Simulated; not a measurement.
# BO (GaSe-type monolayer): band gap by G0W0 on HSE06, part 2 of 2

Wanted: the fundamental gap of BO (GaSe-type monolayer) with a many-body correction, and what it costs.

HSE06, then G0W0 on it, plane waves, PAW. Known limits of the many-body steps: not at the basis limit; coarse mesh for a sheet.

So far. Step 2 (HSE06 levels on the mesh and at the corners of the zone): The gap is indirect, with the least direct gap 1.27 eV higher.

In doubt: masses and optical values from hybrid runs of this build are listed as unsure, which bears on the screening that GW takes from such a start.

## 3. G0W0 on the 9×9×1 mesh

G0W0 replaces the xc potential by the self-energy, built once from these orbitals. Only a window of levels is corrected, while the sums run over the empty bands that the input names. This step takes PAW set soft_1 files.

This step: G0W0 on HSE06, plane waves, PAW; PAW set soft_1.

Input file input.yaml:

```yaml
crystal:
  lattice:
    - [2.442226206, 0.0, 0.0]
    - [-1.221113103, 2.1150299362, 0.0]
    - [0.0, 0.0, 29.0]
  atoms:
    - { symbol: B, position: [0.3333333333, 0.6666666667, 0.5305535553] }
    - { symbol: B, position: [0.3333333333, 0.6666666667, 0.4694464447] }
    - { symbol: O, position: [0.6666666667, 0.3333333333, 0.5503965249] }
    - { symbol: O, position: [0.6666666667, 0.3333333333, 0.4496034751] }
  periodic: [true, true, false]
kpoints:
  mp_grid: { grid: [9, 9, 1] }
hamiltonian:
  xc: hse06
  pseudopotentials: { kind: paw, paw: { folder: soft_1 } }
scf:
  occupations: { method: fixed }
gw:
  n_empty_bands: 134
  ecut_chi: 54.0
  qp_bands: [v2, c2]
  qp_kpoints: band_edges
  screening: { model: contour_deformation }
```

On the command line:

```
> dft run input.yaml --threads 4 --pin off --max-ram 17510MiB --backend cpu --events-out ev --progress --plain --runs-dir out
```

Numbers of over 12 decimals in the logs are rounded to 6 here.

The program printed:

```text
[...]
Crystal: 4 atoms, lattice volume = 149.796 Å³
Basis set: ecut = 420 eV, 2839 PW (Γ)
Bands: 13, of which v1, the nominal top of the filled ones, is band 9 counted from 1 (8 counted from 0)
Symmetry: 12 space group operations
[...]
k-points: 12 of 81 (time reversal used)
[...]
SCF iter   5: F=-1448.706376 eV  HF=-1448.706220 eV  |F-HF|=1.56e-4  |Δ(HF+E_count)|=   7.08e-4  Δρ=8.62e-4  dr2=4.42e-4  ethr=6.30e-5  ⟨swp⟩=2.8  Hψ=373  notcnv=0  defer=6
SCF 1 stopped early in 5 iterations: F = -1448.706376 eV  dr2 = 4.42e-4
[...]
Frozen-core exchange: fock
SCF iter   1: F=—  HF=-1448.709365 eV  |F-HF|=—  |Δ(HF+E_count)|=         —  Δρ=4.73e-3  dr2=2.44e-2  ethr=2.46e-5  ⟨swp⟩=10.9  Hψ=915  notcnv=0
[...]
SCF iter   5: F=-1448.706811 eV  HF=-1448.706812 eV  |F-HF|=9.79e-7  |Δ(HF+E_count)|=   6.14e-5  Δρ=4.56e-5  dr2=1.93e-6  ethr=3.47e-9  ⟨swp⟩=6.9  Hψ=788  notcnv=0  defer=16
SCF 2 stopped early in 5 iterations: F = -1448.706811 eV  dr2 = 1.93e-6
[...]
hybrid outer 1: dexx = +6.449e-3 eV, tail = 1.45e-5 eV
[...]
Frozen-core exchange: fock
SCF iter   1: F=—  HF=-1448.706866 eV  |F-HF|=—  |Δ(HF+E_count)|=         —  Δρ=2.43e-5  dr2=2.54e-7  ethr=4.02e-7  ⟨swp⟩=3.8  Hψ=391  notcnv=0
[...]
SCF iter   3: F=-1448.706866 eV  HF=-1448.706866 eV  |F-HF|=8.80e-11  |Δ(HF+E_count)|=   1.86e-8  Δρ=1.59e-6  dr2=1.66e-8  ethr=8.79e-12  ⟨swp⟩=5.0  Hψ=965  notcnv=0  defer=3
eigensolver tolerance schedule: the retry pair's looser diagonalisation over-reported the residual by 0.24 of it (diagonalisation noise at 0.25 of the residual, at the tolerance the schedule requests for it); recorded, not acted on — ethr = c·dr2/N_el stays at c = 1.0e-1
SCF 3 converged in 3 iterations: F = -1448.706866 eV  dr2 = 1.66e-8
[...]
NSCF: frozen V_eff on 12 k-points
Exchange-term sweep: 0 of 12 (spin, k) points
Exchange-term sweep: 1 of 12 (spin, k) points
Exchange-term sweep: 2 of 12 (spin, k) points
Exchange-term sweep: 3 of 12 (spin, k) points
Exchange-term sweep: 4 of 12 (spin, k) points
Exchange-term sweep: 5 of 12 (spin, k) points
Exchange-term sweep: 6 of 12 (spin, k) points
Exchange-term sweep: 7 of 12 (spin, k) points
Exchange-term sweep: 8 of 12 (spin, k) points
Exchange-term sweep: 9 of 12 (spin, k) points
Exchange-term sweep: 10 of 12 (spin, k) points
Exchange-term sweep: 11 of 12 (spin, k) points
Exchange-term sweep: 12 of 12 (spin, k) points
G₀W₀ screening: q 1/12
[... further progress lines ...]
[...]
Free energy (F): -1448.706866 eV
Frozen-core exchange: fock
[...]
Internal energy: -1448.706866 eV  (E = F + TS)
E sigma→0 (E₀):  -1448.706866 eV
Fermi energy:    -7.694150 eV
[...]
--- Band table (eV; the first three rows and the last of 12) ---
  k-point 0: bands = [... 5 lower, -11.4051, -11.2117, -11.2117, -7.9761, -0.3359, -0.2164]
  k-point 1: bands = [... 5 lower, -12.2311, -11.7543, -11.5274, -7.8087, 0.0711, 0.1486]
  k-point 2: bands = [... 5 lower, -12.7618, -12.5429, -12.2494, -7.7130, 0.6227, 1.2504]
  k-point 11: bands = [... 5 lower, -17.0651, -12.6761, -11.3858, -9.2709, -1.2054, 3.8259]
  the weakly bound empty levels are not read free of the cell's end (exact_exchange)
  guard bands above this table: 2 of the run's 13 bands. The solve was not asked for them (output.publish_guard_bands: true or output.eigenvalues: true publishes all)
--- G₀W₀: contour deformation, 5 samples at zero and on the imaginary axis and 3 off it, 81 q-points, 134 empty bands' worth ---
  eigenvalues of the whole cell's RPA ε∞ on this k-mesh (on a slab, of 1 + 4πα/V) = 1.1184, 1.4627, 1.4627; static W/v taken at q = 0 is 0.787108
  bands read: the sum over 143 bands ends inside a degenerate multiplet in 1 slot, whose members it reads at an even weight; the widest, k=0: bands 143 to 144 (counted from 1) at 1/2 each
  gw.qp_kpoints: band_edges: 12 of 12 stored k-points solved, in 2 passes; an edge of the gap read off the rows below is read off those points alone
    ik  band        ε_KS         Σx   Σc(E_QP)       V_xc       Z   E_QP_lin       E_QP  E_QP is
     0     8    -11.2117   -26.9264     3.7025   -22.9079  0.8450   -11.5283   -11.5277  root
     0     9     -7.9761   -22.3883     2.9002   -18.8927  0.8487    -8.5737    -8.5715  root
     0    10     -0.3359    -0.9446    -0.9716    -2.2509  0.9568    -0.0009    -0.0012  root
     0    11     -0.2164    -0.8349    -0.7667    -1.8759  0.9623     0.0581     0.0579  root
     1     8    -11.5274   -26.7516     3.7264   -22.6848  0.8437   -11.8686   -11.8679  root
     1     9     -7.8087   -22.6475     2.9248   -19.1716  0.8490    -8.3616    -8.3598  root
     1    10      0.0711    -0.8861    -0.9782    -2.2048  0.9566     0.4118     0.4115  root
     1    11      0.1486    -0.9492    -0.8663    -2.1384  0.9589     0.4718     0.4715  root
     2     8    -12.2494   -26.4306     3.7978   -22.2429  0.8404   -12.6403   -12.6394  root
     2     9     -7.7130   -22.8060     2.9361   -19.3636  0.8485    -8.2208    -8.2193  root
     2    10      0.6227    -5.9889    -3.1282   -10.4336  0.8853     1.9483     1.9393  root
     2    11      1.2504    -1.0219    -1.1180    -2.5496  0.9517     1.6605     1.6601  root
     3     8    -12.1488   -26.6076     4.4836   -21.4772  0.8214   -12.7992   -12.7955  root
     3     9     -8.1743   -22.1012     2.8680   -18.7045  0.8465    -8.7047    -8.7030  root
     3    10     -0.5832    -8.4803    -3.5129   -13.5168  0.8674     0.9530     0.9405  root
     3    11      2.5353    -6.0255    -3.3956   -10.8374  0.8834     3.9622     3.9515  root
     4     8    -11.6876   -27.0337     4.4603   -21.9737  0.8243   -12.2902   -12.2873  root
     4     9     -9.1959   -20.1388     2.6509   -16.8637  0.8429    -9.8228    -9.8201  root
     4    10     -1.3148    -9.6980    -3.2267   -14.4657  0.8664     0.2380     0.2262  root
     4    11      2.2028    -7.2065    -3.9838   -12.8305  0.8692     3.8582     3.8429  root
     5     8    -12.1629   -26.4536     3.8230   -22.2251  0.8397   -12.5694   -12.5684  root
     5     9     -7.6942   -22.8205     2.9373   -19.3704  0.8488    -8.2085    -8.2070  root
     5    10      0.8080    -1.8127    -1.3638    -3.7349  0.9417     1.3673     1.3663  root
     5    11      0.8718    -0.8670    -1.0244    -2.2563  0.9549     1.2369     1.2365  root
     6     8    -12.3116   -26.5342     4.4720   -21.4130  0.8213   -12.9645   -12.9608  root
     6     9     -7.8757   -22.5704     2.9111   -19.1555  0.8476    -8.3811    -8.3796  root
     6    10      0.5834    -8.1277    -3.6078   -13.3096  0.8649     2.1728     2.1575  root
     6    11      2.4067    -1.2420    -1.2962    -3.0353  0.9452     2.9046     2.9038  root
     7     8    -11.7996   -26.9251     4.4630   -21.8500  0.8237   -12.4149   -12.4118  root
     7     9     -8.6582   -21.1692     2.7647   -17.8301  0.8449    -9.2346    -9.2325  root
     7    10     -0.5703    -9.4493    -3.3451   -14.3849  0.8636     1.0342     1.0203  root
     7    11      3.3066    -6.9533    -3.8621   -12.4449  0.8690     4.9525     4.9361  root
     8     8    -11.5690   -27.1451     4.4549   -22.1025  0.8250   -12.1595   -12.1567  root
     8     9     -9.3638   -19.5542     2.5730   -16.3343  0.8424   -10.0137   -10.0107  root
     8    10     -1.0148   -10.0432    -3.1605   -14.7975  0.8639     0.5923     0.5790  root
     8    11      3.0954    -7.2420    -4.0350   -12.9637  0.8651     4.7998     4.7821  root
     9     8    -11.8401   -26.8923     4.4650   -21.8100  0.8235   -12.4605   -12.4573  root
     9     9     -8.3709   -21.6617     2.8154   -18.3002  0.8459    -8.9189    -8.9171  root
     9    10      0.2472    -9.3702    -3.4709   -14.5064  0.8582     1.9300     1.9124  root
     9    11      2.9812    -5.8866    -3.5373   -10.8206  0.8723     4.3940     4.3779  root
    10     8    -11.5028   -27.1952     4.4490   -22.1640  0.8254   -12.0878   -12.0851  root
    10     9     -9.0935   -19.8926     2.6056   -16.6576  0.8436    -9.7255    -9.7229  root
    10    10     -0.7574    -9.2982    -3.2120   -14.1038  0.8635     0.8500     0.8362  root
    10    11      3.6702    -8.0858    -4.1753   -13.9102  0.8459     5.3622     5.3193  root
    11     8    -11.3858   -27.3033     4.4431   -22.2905  0.8261   -11.9581   -11.9555  root
    11     9     -9.2709   -19.0097     2.4831   -15.8644  0.8431    -9.9363    -9.9332  root
    11    10     -1.2054    -8.7136    -3.1774   -13.4309  0.8665     0.3467     0.3346  root
    11    11      3.8259    -9.1660    -4.2492   -15.1299  0.8378     5.5931     5.5406  root
```

It took 1.7 min on 4 threads of Arm Neoverse V2, shared host; peak memory 3.1 GiB; 5.7 min of CPU time.

This step gave:

- bands summed: 143
- plane waves in the screening matrix: 161
- q-points in the mesh: 81
- G0W0 gap on the mesh: 8.206 eV
- k of the valence top: 0.1111, 0.1111, 0
- k of the conduction bottom: 0, 0, 0
- starting gap on the mesh: 6.379 eV
- Z at the valence top: 0.8488
- Z at the conduction bottom: 0.9568
- least direct G0W0 gap on the computed points: 8.570 eV

The gap on the mesh goes from 6.38 eV to 8.21 eV, a correction of +1.83 eV, though a band edge has moved to another state. The start differs from the 6.29 eV found before because this mesh misses an edge.

Limits: finite bands, cutoff and mesh; coarse mesh for a sheet. v1 is the top filled band, c1 the lowest empty one. The levels before and after the correction (eV, zero at the valence-band top of each column):

```csv
,conduction bottom,valence top
HSE06,6.38,0.00
G0W0,8.21,0.00
```

```csv
,level,occupation,energy (eV)
HSE06,Γ v2,2,-3.518
HSE06,Γ v1,2,-0.282
HSE06,Γ c1,0,7.358
HSE06,Γ c2,0,7.478
HSE06,(0.111 0.111 0) v2,2,-4.469
HSE06,(0.111 0.111 0) v1,2,0.000
HSE06,(0.111 0.111 0) c1,0,8.502
HSE06,(0.111 0.111 0) c2,0,8.566
G0W0,Γ v2,2,-3.321
G0W0,Γ v1,2,-0.365
G0W0,Γ c1,0,8.206
G0W0,Γ c2,0,8.265
G0W0,(0.111 0.111 0) v2,2,-4.361
G0W0,(0.111 0.111 0) v1,2,0.000
G0W0,(0.111 0.111 0) c1,0,9.573
G0W0,(0.111 0.111 0) c2,0,9.444
```

How the two edges are built up, in eV (the quasiparticle level is the starting level plus Σx plus Σc less Vxc):

| run | edge | start | Σx | Σc | Vxc | Z | QP |
| --- | --- | --- | --- | --- | --- | --- | --- |
| G0W0 | valence top | -7.69 | -22.82 | 2.94 | -19.37 | 0.85 | -8.21 |
| G0W0 | conduction bottom | -0.34 | -0.94 | -0.97 | -2.25 | 0.96 | 0.00 |

For a hybrid start, Vxc holds its share of exact exchange. Where G0W0 reorders the edges (G0W0), the two states listed lie further apart at the start than the starting gap.

## 4. Summary of results

| Property | Result |
| --- | --- |
| HSE06 gap | 6.29 eV, indirect |
| G0W0 gap on the mesh | 8.21 eV, from k = (0.111, 0.111, 0.000) to k = Γ |
| GW settings | 9×9×1 mesh, 134 empty bands, screening to 54 eV, PAW set soft_1 files |
| known limits | not at the basis limit; coarse mesh for a sheet |

G0W0 changes the gap by +1.83 eV, from 6.38 eV to 8.21 eV on the mesh. The two states that bound the G0W0 gap shift by −0.51 and +0.33 eV on the run's own scale; in a sheet such absolute shifts are far from their band limit. G0W0 reorders the edges: its gap runs from (0.111, 0.111, 0.000) to Γ, states that lie 7.36 eV apart in HSE06. Like for like they move by +0.85 eV; the correction varies over the zone, so a rigid shift is only rough here. Z is 0.85 and 0.96 at the edges, as usual for well-defined quasiparticles. The GW step took 1.7 min, about 5.8 times the 18 s of the HSE06 step. Bands and cutoff are finite, so the gap is not at the basis limit. The miss can reach some tenths of an eV and take either sign; the mesh is an error of its own. The mesh in the plane is coarse for a sheet; gap and any exciton binding can still move on denser ones.

[Paths, hosts, dates, memory and timing lines, banners, echoed tables and standing remarks are left out of the program output.]

[Logs are printed without paths, hosts, clocks, repeated set-up lines and the standing remarks that a program may print on its own settings, such as how far it seeks lower states.]

[Runs of the session that timed out or met a known fault of the program may be left out.]

[Cells called generated may have been cut or substituted from an entry of the Crystallography Open Database or the Materials Project.]

[Hosts, paths, dates, database ids (printed as entryN), source tags and the programs' standing remarks are cut or masked in the printed files.]
